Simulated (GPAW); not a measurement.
# Calculated records

N/Pb(111): converging a work function. The cell holds 5 atoms: 4 Pb and 1 N. Its edges and angles: a = 3.500 Å, b = 3.500 Å, c = 23.364 Å, α = 90.0°, β = 90.0°, γ = 60.0°. Vacuum lies along c. The calculation used GPAW, PAW setups; slab in vacuum (and 1 further level or step) in GPAW 26.7.0, with mode pw, cutoff 500 eV, PBE, k mesh (10, 10), fermi-dirac smearing, smearing width 0.1 eV, nbands 140, dipole on, probe 4.8 Å in one of its runs. The work function, upper and lower face is 6.136 and 3.816 eV and the dipole along the normal is -0.136 e Å. It took 10 runs, 18 min in all on 1 thread of AMD EPYC 9R14 (Zen 4), shared host (the runs of this entry). With plane waves and PBE the work function is 6.14 eV on the upper face and 3.82 eV on the lower. The two faces differ by 2.3 eV, the step that the slab's dipole makes (e p/(ε0 A) gives 2.3 eV), so the dipole layer is needed. The in-plane lattice was kept as typed, which isn't the functional's own and leaves some strain; spin-orbit coupling and temperature are left out.

[Hosts, paths, dates, database ids (printed as entryN), source tags and the programs' standing remarks are cut or masked in the printed files.]
